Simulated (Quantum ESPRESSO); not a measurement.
# Grüneisen parameters and expansion of PN (hypothetical, Fm-3m), part 3 of 6

Wanted: mode Grüneisen parameters of PN (hypothetical) and a free-energy fit over volumes. The crystal structure is hypothetical: it was made by swapping elements on a known structure type.

Quantum ESPRESSO 7.5; DFT PBE, scalar-relativistic, plane waves, GBRV ultrasoft pseudopotentials.

So far. Step 2 (Probe on a coarse mesh): The start is under -14 GPa at this level and looks like a metal on this mesh. Step 3 (Finding the static equilibrium): After the last step pw.x solved the final cell once more on a basis chosen for it, which moves the energy without moving the atoms.

## Step 4: Self-consistent run

A tight ground state at this cell gives the energy of this member; its pressure is the stress at this cutoff, which can carry an offset from the finite basis.

The input, scf.in:

```
 &control
    calculation='scf',
    prefix='x',
    outdir='./tmp',
    pseudo_dir='./pseudo',
    tprnfor=.true.,
    tstress=.true.,
 /
 &system
    ibrav=0,
    nat=2,
    ntyp=2,
    ecutwfc=45.0,
    ecutrho=270.0,
    occupations='smearing',
    smearing='mv',
    degauss=0.02,
 /
 &electrons
    conv_thr=1.0d-12,
    mixing_beta=0.7,
    electron_maxstep=100,
 /
ATOMIC_SPECIES
 P      30.9738  P.upf
 N      14.0070  N.upf
CELL_PARAMETERS angstrom
     1.538353143    0.888168593    2.512120167
    -1.538353143    0.888168593    2.512120167
     0.000000000   -1.776337212    2.512120158
ATOMIC_POSITIONS crystal
 P      0.500000000   0.500000000   0.500000000
 N      0.000000000   0.000000000   0.000000000
K_POINTS automatic
 16 16 16 0 0 0
```

Run with:

```sh
$ OMP_NUM_THREADS=1 mpirun -n 8 pw.x -nk 8 -in scf.in > scf.out
```

Output:

```text
[banner, memory and clock lines left out]
Program PWSCF v.7.5

     Message from routine setup:
     using ibrav=0 with symmetry is DISCOURAGED, use correct ibrav instead

     G-vector sticks info

     bravais-lattice index     =            0
     lattice parameter (alat)  =       5.8141  a.u.
     unit-cell volume          =     138.9760 (a.u.)^3
     number of atoms/cell      =            2
     number of atomic types    =            2
     number of electrons       =        10.00
     number of Kohn-Sham states=            9
     kinetic-energy cutoff     =      45.0000  Ry
     charge density cutoff     =     270.0000  Ry
     scf convergence threshold =      1.0E-12
     mixing beta               =       0.7000
     number of iterations used =            8  plain     mixing
     Exchange-correlation= SLA  PW   PBE  PBE
                           (   1   4   3   4   0   0   0)

     celldm(1)=   5.814132  celldm(2)=   0.000000  celldm(3)=   0.000000
     celldm(4)=   0.000000  celldm(5)=   0.000000  celldm(6)=   0.000000

     crystal axes: (cart. coord. in units of alat)
               a(1) = (   0.500000   0.288675   0.816497 )
               a(2) = (  -0.500000   0.288675   0.816497 )
               a(3) = (   0.000000  -0.577350   0.816497 )

     reciprocal axes: (cart. coord. in units 2 pi/alat)
               b(1) = (  1.000000  0.577350  0.408248 )
               b(2) = ( -1.000000  0.577350  0.408248 )
               b(3) = ( -0.000000 -1.154701  0.408248 )

     PseudoPot. # 1 for P  read from file:
     ./pseudo/P.upf
     Pseudo is Ultrasoft + core correction, Zval =  5.0
     Using radial grid of  903 points,  6 beta functions with:
                l(1) =   0
                l(2) =   0
                l(3) =   1
                l(4) =   1
                l(5) =   2
                l(6) =   2
     Q(r) pseudized with  8 coefficients,  rinner =    1.300   1.300   1.300
                                                       1.300   1.300

     PseudoPot. # 2 for N  read from file:
     ./pseudo/N.upf
     Pseudo is Ultrasoft + core correction, Zval =  5.0
     Using radial grid of  729 points,  4 beta functions with:
                l(1) =   0
                l(2) =   0
                l(3) =   1
                l(4) =   1
     Q(r) pseudized with  8 coefficients,  rinner =    0.900   0.900   0.900

     atomic species   valence    mass     pseudopotential
     P                 5.00    30.97380     P ( 1.00)
     N                 5.00    14.00700     N ( 1.00)

     12 Sym. Ops., with inversion, found

   Cartesian axes

     site n.     atom                  positions (alat units)
         1        P      tau(   1) = (   0.0000000  -0.0000000   1.2247449  )
         2        N      tau(   2) = (   0.0000000   0.0000000   0.0000000  )

     number of k points=   417  Marzari-Vanderbilt smearing, width (Ry)=  0.0200

     Number of k-points >= 100: set verbosity='high' to print them.

     Dense  grid:    10417 G-vectors     FFT dimensions: (  32,  32,  32)

     Smooth grid:     5769 G-vectors     FFT dimensions: (  25,  25,  25)

     Initial potential from superposition of free atoms

     starting charge       9.9998, renormalised to      10.0000
     Starting wfcs are    8 randomized atomic wfcs +    1 random wfcs

     per-process dynamical memory:    19.7 Mb

     Self-consistent Calculation

     iteration #  1     ecut=    45.00 Ry     beta= 0.70
     Davidson diagonalization with overlap
     ethr =  1.00E-02,  avg # of iterations =  4.8

     total energy              =     -35.33736791 Ry
     estimated scf accuracy    <       0.29285178 Ry

     iteration #  2     ecut=    45.00 Ry     beta= 0.70
     Davidson diagonalization with overlap
     ethr =  2.93E-03,  avg # of iterations =  2.0

     total energy              =     -35.36960732 Ry
     estimated scf accuracy    <       0.72300793 Ry

     iteration #  3     ecut=    45.00 Ry     beta= 0.70
     Davidson diagonalization with overlap
     ethr =  2.93E-03,  avg # of iterations =  1.9

     total energy              =     -35.49150056 Ry
     estimated scf accuracy    <       0.00129183 Ry

     iteration #  4     ecut=    45.00 Ry     beta= 0.70
     Davidson diagonalization with overlap
     ethr =  1.29E-05,  avg # of iterations =  3.7

     total energy              =     -35.49221551 Ry
     estimated scf accuracy    <       0.00022292 Ry

     iteration #  5     ecut=    45.00 Ry     beta= 0.70
     Davidson diagonalization with overlap
     ethr =  2.23E-06,  avg # of iterations =  3.1

     total energy              =     -35.49226147 Ry
     estimated scf accuracy    <       0.00001705 Ry

     iteration #  6     ecut=    45.00 Ry     beta= 0.70
     Davidson diagonalization with overlap
     ethr =  1.71E-07,  avg # of iterations =  4.2

     total energy              =     -35.49228154 Ry
     estimated scf accuracy    <       0.00000008 Ry

     iteration #  7     ecut=    45.00 Ry     beta= 0.70
     Davidson diagonalization with overlap
     ethr =  7.55E-10,  avg # of iterations =  5.8

     total energy              =     -35.49228184 Ry
     estimated scf accuracy    <       0.00000005 Ry

     iteration #  8     ecut=    45.00 Ry     beta= 0.70
     Davidson diagonalization with overlap
     ethr =  4.59E-10,  avg # of iterations =  1.5

     total energy              =     -35.49228184 Ry
     estimated scf accuracy    <          1.1E-10 Ry

     iteration #  9     ecut=    45.00 Ry     beta= 0.70
     Davidson diagonalization with overlap
     ethr =  1.07E-12,  avg # of iterations =  7.7

     total energy              =     -35.49228185 Ry
     estimated scf accuracy    <          1.5E-09 Ry

     iteration # 10     ecut=    45.00 Ry     beta= 0.70
     Davidson diagonalization with overlap
     ethr =  1.07E-12,  avg # of iterations =  2.6

     total energy              =     -35.49228185 Ry
     estimated scf accuracy    <          1.9E-11 Ry

     iteration # 11     ecut=    45.00 Ry     beta= 0.70
     Davidson diagonalization with overlap
     ethr =  1.89E-13,  avg # of iterations =  2.1

     End of self-consistent calculation

     Number of k-points >= 100: set verbosity='high' to print the bands.

     the Fermi energy is    12.1105 ev

!    total energy              =     -35.49228185 Ry
     estimated scf accuracy    <          8.6E-14 Ry
     smearing contrib. (-TS)   =       0.00013628 Ry
     internal energy E=F+TS    =     -35.49241813 Ry

     The total energy is F=E-TS. E is the sum of the following terms:
     one-electron contribution =       6.42833166 Ry
     hartree contribution      =       3.74343197 Ry
     xc contribution           =     -11.15735937 Ry
     ewald contribution        =     -34.50682238 Ry

     convergence has been achieved in  11 iterations

     Forces acting on atoms (cartesian axes, Ry/au):

     atom    1 type  1   force =     0.00000000   -0.00000000   -0.00000000
     atom    2 type  2   force =    -0.00000000    0.00000000    0.00000000

     Total force =     0.000000     Total SCF correction =     0.000000

     Computing stress (Cartesian axis) and pressure

          total   stress  (Ry/bohr**3)                   (kbar)     P=       -0.03
  -0.00000018   0.00000000   0.00000000           -0.03        0.00        0.00
   0.00000000  -0.00000018  -0.00000000            0.00       -0.03       -0.00
   0.00000000  -0.00000000  -0.00000018            0.00       -0.00       -0.03

     XML data file, charge density, pseudopotentials, collected wavefunctions
```

Elapsed: 10 s, on 8 MPI ranks of Intel Xeon at 2.70GHz, shared host.

This step gave:

| Quantity | Value |
| --- | --- |
| pressure | -0.003000 GPa |

On a basis chosen for the relaxed cell the pressure is -0.0030 GPa, small enough for phonons.

(Continued in part 4 of 6.)

[Logs are printed without paths, hosts, clocks, repeated set-up lines and the standing remarks that a program may print on its own settings, such as how far it seeks lower states.]

[Hosts, paths, dates, database ids (printed as entryN), source tags and the programs' standing remarks are cut or masked in the printed files.]

[A step with changed settings may run another functional than the one named; its input shows which.]

[Of the runs on displaced cells, only some may be shown.]
